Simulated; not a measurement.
# 1T-MgBr2 5 layers, AA: dipole of the cell against applied field, fitted and tested on a withheld row

System: 1T-MgBr2 5 layers, AA, 10 Br and 5 Mg in the cell. Cell as run: a = 3.820, b = 3.820, c = 46.174 Å, angles 90.0, 90.0, 120.0°, 15 atoms. From the study “5-layer 1T-MgBr2 (AA) in a perpendicular field”.

Method: plane-wave DFT, PBE-D3(BJ), built-in PAW; response to a field along the normal, atoms held. The program's warnings: xc potential rough in thin density. Semilocal functionals give gaps that are too small, and excitons are not included. Spin-orbit coupling is left out.

Computed values, one withheld:

```tsv
applied field (V/Å)	dipole of the cell (e·Å)
-0.1	-0.1515
0	0.0000
0.1	0.1515
0.2	?
0.3	0.4545
```

Choose a law, fit it, and give the withheld dipole of the cell (applied field = 0.2 V/Å).

**Law.** In a weak field the induced dipole is proportional to the field, so the points should lie on a straight line whose intercept is the permanent dipole. In symbols, p = c0 + c1 F, with dipole of the cell in e·Å.

**Fit.** Least squares on 4 rows: the means are 0.075 for F and 0.113625 for the value; the sums about the means are Sxx = 0.0875 and Sxy = 0.132562. So c1 = Sxy/Sxx = 1.515 and c0 = 0.113625 − c1 × 0.075 = 0.

```tsv
applied field (V/Å)	computed	fit	computed − fit
-0.1	-0.1515	-0.15150	0.00000
0	0.0000	0.00000	0.00000
0.1	0.1515	0.15150	0.00000
0.3	0.4545	0.45450	0.00000
```

The slope, 1.51 e Å²/V, is the response of the cell; times 14.40 eV Å it is a polarisability volume α of 21.8 Å³. Over the cell's area of 12.64 Å², 4πα/A = 21.7 Å, which in a slab model is d (1 − 1/ε).

**Prediction.** At applied field = 0.2 V/Å the law predicts 0.30300 e·Å. The computed value is 0.3030 e·Å, within one unit of its last digit of the prediction. The row lies between fitted rows, so this is an interpolation. The miss is of the size of the rounding of the printed values.

Measured cost of this study's runs, whether or not they are used above (PBE-D3(BJ), MgBr2, 15 atoms, k-mesh 12×12×1, cutoff 420 eV), all on 4 threads of Arm Neoverse V1, shared host:

| run | runs | wall time |
| --- | --- | --- |
| SCF, bands and DOS | 1 | 74 s |
| SCF and bands | 4 | 74 to 79 s each |

[Logs are printed without paths, hosts, clocks, repeated set-up lines and the standing remarks that a program may print on its own settings, such as how far it seeks lower states.]

[Hosts, paths, dates, database ids (printed as entryN), source tags and the programs' standing remarks are cut or masked in the printed files.]

[Maps of the electrostatic potential energy from the program leave out the sawtooth potential of an applied field or a dipole correction, so their vacuum need not be flat; planar profiles and work functions include it.]
